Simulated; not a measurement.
# LiH/LiF: band offsets and transmission through a thin layer, part 2 of 3

Aim: the band alignment of LiH/LiF and what a thin layer of the second crystal passes. The lead is LiH rock salt(111) and the layer set into it LiF rock salt(111), on a common net of side 2.857 Å (+0.8 % and -0.7 % against typed lattice constants near PBE's). Layer spacings come from each crystal relaxed along the normal on that net, and the joins take the mean spacing. The first steps treat the bulk crystals alone. LDA has lattice constants of its own, so the true strain differs.

LDA DFT, plane waves, PAW files (the session's first sound run).

So far, potential step in the lower lead (meV): step 6 (T(E) of the stack, stack LiH 16 / LiF 2, barrier thickness …) 2.4.

### 7. Transmission through the layer, stack LiH 16 / LiF 4, barrier thickness 4.45 Å

System of this step: LiH (16) / LiF (4). The cell holds 20 atoms: 8 H, 10 Li and 2 F. Its edges and angles: a = 2.857 Å, b = 2.857 Å, c = 22.489 Å, α = 86.4°, β = 93.6°, γ = 120.0°. Regions: 0: LiH, 16 atoms (8 H and 8 Li); 1: LiF, 4 atoms (2 F and 2 Li). The structure's axis is c.

A thicker layer on the same net, with the same lead.

Input file input.yaml:

```yaml
crystal:
  lattice:
    - [2.857, 0.0, 0.0]
    - [-1.4285, 2.4742345786, 0.0]
    - [-1.4285, 0.8247448595, 22.4288816325]
  atoms:
    - { symbol: H, position: [0.3333333333, 0.6666666667, 0.0] }
    - { symbol: Li, position: [0.6833733147, 0.3166266853, 0.050119944] }
    - { symbol: H, position: [0.033413296, -0.033413296, 0.1002398879] }
    - { symbol: Li, position: [0.3834532773, 0.6165467227, 0.1503598319] }
    - { symbol: H, position: [0.7334932586, 0.2665067414, 0.2004797758] }
    - { symbol: Li, position: [0.0835332399, -0.0835332399, 0.2505997198] }
    - { symbol: H, position: [0.4335732213, 0.5664267787, 0.3007196638] }
    - { symbol: Li, position: [0.7836132026, 0.2163867974, 0.3508396077] }
    - { symbol: H, position: [0.1336531839, -0.1336531839, 0.4009595517] }
    - { symbol: Li, position: [0.4836931652, 0.5163068348, 0.4510794956] }
    - { symbol: H, position: [0.8337331465, 0.1662668535, 0.5011994396] }
    - { symbol: Li, position: [0.1837731279, -0.1837731279, 0.5513193836] }
    - { symbol: H, position: [0.5338131092, 0.4661868908, 0.6014393275] }
    - { symbol: Li, position: [0.8838530905, 0.1161469095, 0.6515592715] }
    - { symbol: H, position: [0.2338930718, -0.2338930718, 0.7016792154] }
    - { symbol: Li, position: [0.5839330531, 0.4160669469, 0.7517991594] }
    - { symbol: F, position: [0.9338730812, 0.0661269188, 0.8016192435] }
    - { symbol: Li, position: [0.2837131559, -0.2837131559, 0.8511394676] }
    - { symbol: F, position: [0.6335532306, 0.3664467694, 0.9006596918] }
    - { symbol: Li, position: [0.9833933053, 0.0166066947, 0.9501799159] }
kpoints:
  mp_grid: { grid: [12, 12, 1] }
scf:
  occupations: { method: fixed }
  max_iter: 120
hamiltonian:
  xc: lda
output:
  eigenvalues: true
  transmission:
    leads: [[7, 9]]
    kpoints: [[0.0, 0.0], [0.0, 0.5]]
    e_range: [-1.5, 4.6]
    de: 0.08
  write_potential: true
  write_density: true
  volumetric_format: npy
  elf: true
```

Started as:

```bash
> dft run input.yaml --threads 4 --pin off --max-ram 8192MiB --backend cpu --events-out ev --progress --plain --runs-dir out
```

It took 8.6 s on 4 threads of Arm Neoverse V2, shared host; peak memory 0.55 GiB; 34 s of CPU time.

Numbers from this step:

```yaml
free_energy: -3742.8957 eV
fermi_energy: 1.491 eV
gap_on_the_k_mesh: 2.988 eV
potential_step_in_the_lower_lead: 2.2 meV
```

One spin. Transmission, mean over the listed wavevectors against energy, zero at the highest filled level on the SCF mesh:

| energy (eV) | transmission, mean over the listed wavevectors |
| --- | --- |
| -1.5000 | 0.00614 |
| -1.2600 | 0.00637 |
| -1.0200 | 0.00638 |
| -0.7800 | 0.00617 |
| -0.4600 | 0.00540 |
| -0.2200 | 0.00421 |
| 0.0200 | 0.00208 |
| 0.2600 | 0 |
| 0.5000 | 0 |
| 0.7400 | 0 |
| 0.9800 | 0 |
| 1.2200 | 0 |
| 1.4600 | 0 |
| 1.7800 | 0 |
| 2.0200 | 0 |
| 2.2600 | 0 |
| 2.5000 | 0 |
| 2.7400 | 0 |
| 2.9800 | 0.00303 |
| 3.2200 | 0.00530 |
| 3.4600 | 0.00686 |
| 3.7800 | 0.00827 |
| 4.0200 | 0.00894 |
| 4.2600 | 0.00928 |
| 4.3400 | 0.00930 |
| 4.5000 | 0.00913 |

ELF in the ca plane at fractional y = 0.017, with atoms of H and F and Li within 0.2 Å of it. It is the smooth field of the valence electrons, not physical close to the nuclei.

Values, 5 rows by 16 columns, each cell a mean:
```
0.15 0.07 0.39 0.26 0.86 0.85 0.14 0.14 0.65 0.07 0.29 0.71 0.54 0.04 0.34 0.31
0.29 0.23 0.10 0.17 0.90 0.83 0.12 0.09 0.25 0.40 0.19 0.70 0.29 0.23 0.18 0.29
0.18 0.05 0.66 0.44 0.55 0.33 0.07 0.22 0.33 0.94 0.20 0.12 0.03 0.41 0.36 0.48
0.10 0.29 0.99 0.68 0.12 0.14 0.20 0.30 0.41 0.94 0.21 0.34 0.13 0.26 0.17 0.18
0.09 0.24 0.95 0.58 0.46 0.34 0.07 0.11 0.13 0.46 0.23 0.76 0.49 0.04 0.39 0.40
```
Columns run along c (16.0 Å, from fractional 0.29 to 1.00 of the cell), rows up along a (2.9 Å). Atoms in or near the plane, at fractional coordinates: F at (0.80, 0.93), Li at (0.95, 0.98).

Valence density in the ca plane at fractional y = 0.017, with atoms of H and F and Li within 0.2 Å of it. It is the smooth field of the valence electrons, not physical close to the nuclei.

Values in units of 1e0 e/Å³, 5 rows by 16 columns, each cell a mean:
```
0.1 0.2 0.1 0.1 0.3 0.3 0.1 0.3 2.4 0.1 0.2 6.7 1.2 0.1 1.3 1.1
0.1 0.5 0.1 0.1 0.3 0.3 0.1 0.1 0.6 0.1 0.1 1.1 0.3 0.2 0.2 0.1
0.1 0.1 0.2 0.1 0.1 0.1 0.1 0.1 0.1 0.2 0.1 0.1 0.1 0.3 0.2 0.1
0.1 0.1 0.4 0.2 0.1 0.3 0.4 0.1 0.1 0.2 0.1 0.2 0.1 0.2 0.2 0.1
0.1 0.1 0.3 0.2 0.1 0.1 0.1 0.1 0.2 0.1 0.2 3.2 0.8 0.1 1.7 1.6
```
Columns run along c (16.0 Å, from fractional 0.29 to 1.00 of the cell), rows up along a (2.9 Å). Atoms in or near the plane, at fractional coordinates: F at (0.80, 0.93), Li at (0.95, 0.98).

Electrostatic potential energy in the ca plane at fractional y = 0.017, with atoms of H and F and Li within 0.2 Å of it. With pseudopotentials it is smooth inside the atoms' cores, unlike the true potential.

Ten even steps from '0' (-27 eV) to '9' (5 eV), each cell a mean:
```
99987899999998999999851159999930019999951038
99864689999985799999841169999950059999985579
99853589999998899999974589999997799999998899
99976799999999998899998899999999998889999999
99999999999999975689999999999999987789999999
99999987899999863489999999999999998899998889
89999985899999975689999999999997689999974368
89999999999999998899985589999960039999950028
```
Columns run along c (16.0 Å, from fractional 0.29 to 1.00 of the cell; values clipped at the 3rd and 97th percentile), rows up along a (2.9 Å). Atoms in or near the plane, at fractional coordinates: F at (0.80, 0.93), Li at (0.95, 0.98).

At the listed wavevectors the lead's channels close after +0.10 eV and open again at +2.82 eV (grid energies). At +3.02 eV, 0.2 eV over the upper of these grid energies, the mean transmission is 0.0035, and at -0.10 eV it is 0.0033. In the worse lead the potential repeats within 2.2 meV, which the program lets pass.

### 8. T(E) of the stack, stack LiH 16 / LiF 6, barrier thickness 6.67 Å

System of this step: LiH (16) / LiF (6). The cell holds 22 atoms: 8 H, 11 Li and 3 F. Its edges and angles: a = 2.857 Å, b = 2.857 Å, c = 24.705 Å, α = 93.3°, β = 86.7°, γ = 120.0°. Regions: 0: LiH, 16 atoms (8 H and 8 Li); 1: LiF, 6 atoms (3 F and 3 Li). The structure's axis is c.

Input file input.yaml:

```yaml
crystal:
  lattice:
    - [2.857, 0.0, 0.0]
    - [-1.4285, 2.4742345786, 0.0]
    - [1.4285, -0.8247448595, 24.6502481247]
  atoms:
    - { symbol: H, position: [0.3333333333, 0.6666666667, 0.0] }
    - { symbol: Li, position: [0.6514655446, 0.3485344554, 0.0456033661] }
    - { symbol: H, position: [-0.0304022441, 0.0304022441, 0.0912067323] }
    - { symbol: Li, position: [0.2877299672, 0.7122700328, 0.1368100984] }
    - { symbol: H, position: [0.6058621785, 0.3941378215, 0.1824134645] }
    - { symbol: Li, position: [-0.0760056102, 0.0760056102, 0.2280168307] }
    - { symbol: H, position: [0.2421266011, 0.7578733989, 0.2736201968] }
    - { symbol: Li, position: [0.5602588124, 0.4397411876, 0.3192235629] }
    - { symbol: H, position: [-0.1216089764, 0.1216089764, 0.3648269291] }
    - { symbol: Li, position: [0.1965232349, 0.8034767651, 0.4104302952] }
    - { symbol: H, position: [0.5146554462, 0.4853445538, 0.4560336613] }
    - { symbol: Li, position: [-0.1672123425, 0.1672123425, 0.5016370275] }
    - { symbol: H, position: [0.1509198688, 0.8490801312, 0.5472403936] }
    - { symbol: Li, position: [0.4690520801, 0.5309479199, 0.5928437597] }
    - { symbol: H, position: [-0.2128157086, 0.2128157086, 0.6384471259] }
    - { symbol: Li, position: [0.1053165027, 0.8946834973, 0.684050492] }
    - { symbol: F, position: [0.4235396599, 0.5764603401, 0.7293810202] }
    - { symbol: Li, position: [-0.2581462368, 0.2581462368, 0.7744387105] }
    - { symbol: F, position: [0.0601678664, 0.9398321336, 0.8194964008] }
    - { symbol: Li, position: [0.3784819696, 0.6215180304, 0.8645540912] }
    - { symbol: F, position: [-0.3032039272, 0.3032039272, 0.9096117815] }
    - { symbol: Li, position: [0.0151101761, 0.9848898239, 0.9546694718] }
kpoints:
  mp_grid: { grid: [12, 12, 1] }
scf:
  occupations: { method: fixed }
  max_iter: 120
hamiltonian:
  xc: lda
output:
  eigenvalues: true
  transmission:
    leads: [[7, 9]]
    kpoints: [[0.0, 0.0], [0.0, 0.5]]
    e_range: [-1.5, 4.6]
    de: 0.08
  write_potential: true
  write_density: true
  volumetric_format: npy
```

Wall time 9.8 s (4 threads); peak memory 0.63 GiB; 38 s of CPU time.

One spin. The transmission, mean over the listed wavevectors by energy, zero at the highest filled level on the SCF mesh:

energy (eV), transmission, mean over the listed wavevectors and a bar:
```
  -1.5000    0.00042 ###########
  -1.2600    0.00040 ###########
  -1.0200    0.00038 ##########
  -0.7800    0.00035 #########
  -0.4600    0.00029 ########
  -0.2200    0.00022 ######
   0.0200    0.00011 ###
   0.2600    0.00000 
   0.5000    0.00000 
   0.7400    0.00000 
   0.9800    0.00000 
   1.2200    0.00000 
   1.4600    0.00000 
   1.7800    0.00000 
   2.0200    0.00000 
   2.2600    0.00000 
   2.5000    0.00000 
   2.7400    0.00000 
   2.9800    0.00018 #####
   3.2200    0.00035 #########
   3.4600    0.00049 #############
   3.7800    0.00067 #################
   4.0200    0.00081 #####################
   4.2600    0.00096 #########################
   4.5000    0.00115 ##############################
```

At the listed wavevectors the lead's channels close after +0.10 eV and open again at +2.82 eV (grid energies). At +3.02 eV, 0.2 eV over the upper of these grid energies, the mean transmission is 2.1e-4, and at -0.10 eV it is 1.7e-4. In the worse lead the potential repeats within 2 meV, which the program lets pass.

### 9. Transmission through the layer, stack LiH 16 / LiF 10, barrier thickness 11.11 Å

System of this step: LiH (16) / LiF (10). The cell holds 26 atoms: 8 H, 13 Li and 5 F. Its edges and angles: a = 2.857 Å, b = 2.857 Å, c = 29.140 Å, α = 87.2°, β = 92.8°, γ = 120.0°. Regions: 0: LiH, 16 atoms (8 H and 8 Li); 1: LiF, 10 atoms (5 F and 5 Li). The structure's axis is c.

Input file input.yaml:

```yaml
crystal:
  lattice:
    - [2.857, 0.0, 0.0]
    - [-1.4285, 2.4742345786, 0.0]
    - [-1.4285, 0.8247448595, 29.0929811092]
  atoms:
    - { symbol: H, position: [0.3333333333, 0.6666666667, 0.0] }
    - { symbol: Li, position: [0.6795464547, 0.3204535453, 0.0386393641] }
    - { symbol: H, position: [0.0257595761, -0.0257595761, 0.0772787282] }
    - { symbol: Li, position: [0.3719726975, 0.6280273025, 0.1159180924] }
    - { symbol: H, position: [0.7181858188, 0.2818141812, 0.1545574565] }
    - { symbol: Li, position: [0.0643989402, -0.0643989402, 0.1931968206] }
    - { symbol: H, position: [0.4106120616, 0.5893879384, 0.2318361847] }
    - { symbol: Li, position: [0.756825183, 0.243174817, 0.2704755489] }
[... 14 atom lines left out ...]
    - { symbol: F, position: [0.9490202523, 0.0509797477, 0.847060757] }
    - { symbol: Li, position: [0.2950792581, -0.2950792581, 0.8852377744] }
    - { symbol: F, position: [0.6411382639, 0.3588617361, 0.9234147918] }
    - { symbol: Li, position: [0.9871972697, 0.0128027303, 0.9615918092] }
kpoints:
  mp_grid: { grid: [12, 12, 1] }
scf:
  occupations: { method: fixed }
  max_iter: 120
hamiltonian:
  xc: lda
output:
  eigenvalues: true
  transmission:
    leads: [[7, 9]]
    kpoints: [[0.0, 0.0], [0.0, 0.5]]
    e_range: [-1.5, 4.6]
    de: 0.08
  write_potential: true
  write_density: true
  volumetric_format: npy
```

Wall time 16 s (4 threads); peak memory 0.79 GiB; 65 s of CPU time.

At the listed wavevectors the lead's channels close after +0.10 eV and open again at +2.82 eV (grid energies). At +3.02 eV, 0.2 eV over the upper of these grid energies, the mean transmission is 7.5e-7, and at -0.10 eV it is 4.0e-7. In the worse lead the potential repeats within 1.5 meV, which the program lets pass.

### 10. Transmission through the layer, stack LiH 16 / LiF 12, barrier thickness 13.33 Å

System of this step: LiH (16) / LiF (12). The cell holds 28 atoms: 8 H, 14 Li and 6 F. Cell: a = 2.857 Å, b = 2.857 Å, c = 31.358 Å, α = 92.6°, β = 87.4°, γ = 120.0°. Regions: 0: LiH, 16 atoms (8 H and 8 Li); 1: LiF, 12 atoms (6 F and 6 Li). The structure's axis is c.

Input file input.yaml:

```yaml
crystal:
  lattice:
    - [2.857, 0.0, 0.0]
    - [-1.4285, 2.4742345786, 0.0]
    - [1.4285, -0.8247448595, 31.3143476014]
  atoms:
    - { symbol: H, position: [0.3333333333, 0.6666666667, 0.0] }
    - { symbol: Li, position: [0.6547005406, 0.3452994594, 0.0358983781] }
    - { symbol: H, position: [-0.0239322521, 0.0239322521, 0.0717967562] }
    - { symbol: Li, position: [0.2974349552, 0.7025650448, 0.1076951343] }
    - { symbol: H, position: [0.6188021625, 0.3811978375, 0.1435935124] }
    - { symbol: Li, position: [-0.0598306302, 0.0598306302, 0.1794918906] }
    - { symbol: H, position: [0.2615365771, 0.7384634229, 0.2153902687] }
    - { symbol: Li, position: [0.5829037844, 0.4170962156, 0.2512886468] }
[... 16 atom lines left out ...]
    - { symbol: F, position: [0.0473633637, 0.9526366363, 0.8579099088] }
    - { symbol: Li, position: [0.368873754, 0.631126246, 0.893378738] }
    - { symbol: F, position: [-0.3096158557, 0.3096158557, 0.9288475672] }
    - { symbol: Li, position: [0.0118945345, 0.9881054655, 0.9643163964] }
kpoints:
  mp_grid: { grid: [12, 12, 1] }
scf:
  occupations: { method: fixed }
  max_iter: 120
hamiltonian:
  xc: lda
output:
  eigenvalues: true
  dos: { projected: true, e_range: [-5, 7], de: 0.05 }
  transmission:
    leads: [[7, 9]]
    kpoints: [[0.0, 0.0], [0.0, 0.5]]
    e_range: [-1.5, 4.6]
    de: 0.08
  write_potential: true
  write_density: true
  volumetric_format: npy
checkpoint:
  write: b12.run
  compress: false
  write_wavefunctions: false
```

The job ended after 21 s (4 threads; peak memory 0.96 GiB; 82 s of CPU time).

One spin. Transmission, mean over the listed wavevectors against energy, zero at the highest filled level on the SCF mesh:

| energy (eV) | transmission, mean over the listed wavevectors |
| --- | --- |
| -1.50 | 9.9e-8 |
| -1.34 | 8.6e-8 |
| -1.18 | 7.4e-8 |
| -1.02 | 6.5e-8 |
| -0.86 | 5.6e-8 |
| -0.70 | 4.8e-8 |
| -0.54 | 4.1e-8 |
| -0.38 | 3.4e-8 |
| -0.22 | 2.6e-8 |
| -0.06 | 1.7e-8 |
| 0.02 | 1.2e-8 |
| 0.18 | 0 |
| 0.34 | 0 |
| 0.50 | 0 |
| 0.66 | 0 |
| 0.82 | 0 |
| 0.98 | 0 |
| 1.14 | 0 |
| 1.30 | 0 |
| 1.46 | 0 |
| 1.62 | 0 |
| 1.78 | 0 |
| 1.94 | 0 |
| 2.10 | 0 |
| 2.26 | 0 |
| 2.42 | 0 |
| 2.58 | 0 |
| 2.74 | 0 |
| 2.90 | 2.3e-8 |
| 3.14 | 6.8e-8 |
| 3.30 | 1.0e-7 |
| 3.46 | 1.4e-7 |
| 3.62 | 1.9e-7 |
| 3.78 | 2.6e-7 |
| 3.94 | 3.4e-7 |
| 4.10 | 4.5e-7 |
| 4.26 | 6.0e-7 |
| 4.42 | 8.0e-7 |
| 4.58 | 1.1e-6 |

At the listed wavevectors the lead's channels close after +0.10 eV and open again at +2.82 eV (grid energies). At +3.02 eV, 0.2 eV over the upper of these grid energies, the mean transmission is 4.5e-8, and at -0.10 eV it is 2.0e-8. In the worse lead the potential repeats within 1.4 meV, which the program lets pass.

### 11. The series together

Times are for 4 threads of Arm Neoverse V2, shared host. The series side by side:

| no. | barrier thickness (Å) | potential step in the lower lead (meV) | time | memory (GiB) |
| --- | --- | --- | --- | --- |
| 1 | 2.23 | 2.4 | 3.5 s | 0.42 |
| 2 | 4.45 | 2.2 | 8.6 s | 0.55 |
| 3 | 6.67 | 2 | 9.8 s | 0.63 |
| 4 | 11.11 | 1.5 | 16 s | 0.79 |
| 5 | 13.33 | 1.4 | 21 s | 0.96 |

The runs together. The transmission, mean over the listed wavevectors by energy, zero at the highest filled level on the SCF mesh:

| energy (eV) | 2.23 | 4.45 | 6.67 | 11.11 | 13.33 |
| --- | --- | --- | --- | --- | --- |
| -1.5000 | 0.103 | 0.00614 | 4.2e-4 | 1.6e-6 | 9.9e-8 |
| -1.2600 | 0.110 | 0.00637 | 4.0e-4 | 1.4e-6 | 8.0e-8 |
| -1.0200 | 0.113 | 0.00638 | 3.8e-4 | 1.2e-6 | 6.5e-8 |
| -0.9400 | 0.114 | 0.00634 | 3.7e-4 | 1.1e-6 | 6.0e-8 |
| -0.7800 | 0.113 | 0.00617 | 3.5e-4 | 9.9e-7 | 5.2e-8 |
| -0.4600 | 0.105 | 0.00540 | 2.9e-4 | 7.4e-7 | 3.8e-8 |
| -0.2200 | 0.0889 | 0.00421 | 2.2e-4 | 5.3e-7 | 2.6e-8 |
| 0.0200 | 0.0537 | 0.00208 | 1.1e-4 | 2.5e-7 | 1.2e-8 |
| 0.2600 | 0 | 0 | 0 | 0 | 0 |
| 0.5000 | 0 | 0 | 0 | 0 | 0 |
| 0.7400 | 0 | 0 | 0 | 0 | 0 |
| 0.9800 | 0 | 0 | 0 | 0 | 0 |
| 1.2200 | 0 | 0 | 0 | 0 | 0 |
| 1.4600 | 0 | 0 | 0 | 0 | 0 |
| 1.7800 | 0 | 0 | 0 | 0 | 0 |
| 2.0200 | 0 | 0 | 0 | 0 | 0 |
| 2.2600 | 0 | 0 | 0 | 0 | 0 |
| 2.5000 | 0 | 0 | 0 | 0 | 0 |
| 2.7400 | 0 | 0 | 0 | 0 | 0 |
| 2.9800 | 0.0483 | 0.00303 | 1.8e-4 | 6.4e-7 | 3.8e-8 |
| 3.2200 | 0.0836 | 0.00530 | 3.5e-4 | 1.4e-6 | 8.5e-8 |
| 3.4600 | 0.104 | 0.00686 | 4.9e-4 | 2.1e-6 | 1.4e-7 |
| 3.7800 | 0.121 | 0.00827 | 6.7e-4 | 3.5e-6 | 2.6e-7 |
| 4.0200 | 0.131 | 0.00894 | 8.1e-4 | 5.0e-6 | 3.9e-7 |
| 4.2600 | 0.141 | 0.00928 | 9.6e-4 | 7.0e-6 | 6.0e-7 |
| 4.3400 | 0.145 | 0.00930 | 0.00102 | 7.8e-6 | 6.9e-7 |
| 4.5000 | 0.156 | 0.00913 | 0.00115 | 9.9e-6 | 9.3e-7 |

### 12. Band offsets

This step: Band offsets by the line-up of averaged potentials, LDA DFT, plane waves, PAW files.

The middles of both crystals in the thickest stack are taken as bulk-like. The averaged potential there ties each bulk run's band edges to one scale.

Input file align.yaml:

```yaml
offset:
  left: { bulk: { run: LiH.run }, window: [6.179, 10.676], period: 2.2483 }
  right: { bulk: { run: LiF.run }, window: [21.87, 26.313], period: 2.2214 }
  interface: { run: b12.run, axis: 3 }
```

Started as:

```bash
> dft align-bands align.yaml -- --threads 4 --pin off
```

Elapsed: 0.08 s, on 4 threads.

This step gave:

```
valence-band offset                            : -4.017 eV
conduction-band offset                         : 2.403 eV
line-up of the mean potentials                 : -2.847 eV
climb of the potential across the left window  : -0.002182 eV
climb of the potential across the right window : -0.005182 eV
```

The valence offset is -4.02 eV. Inside the windows the averaged potential varies by 0.0052 eV at most, within the program's limit of 0.03 eV. By hand: the valence edge lies +0.500 eV from the mean potential in the first crystal and -0.670 eV in the second, and the means differ by -2.847 eV across the join, so the offset is (-0.670) − (+0.500) + (-2.847) = -4.017 eV.

### 13. The alignment as a diagram

This step: Band alignment, LDA DFT, plane waves, PAW files.

No new run: the edges on one scale.

The band alignment (eV, zero at the valence edge of the left side):

|  | conduction bottom | valence top |
| --- | --- | --- |
| LiH (LDA) | 2.60 | 0.00 |
| LiF (LDA) | 5.00 | -4.02 |

(Part 2 of 3 ends here.)

[Logs are printed without paths, hosts, clocks, repeated set-up lines and the standing remarks that a program may print on its own settings, such as how far it seeks lower states.]

[Hosts, paths, dates, database ids (printed as entryN), source tags and the programs' standing remarks are cut or masked in the printed files.]
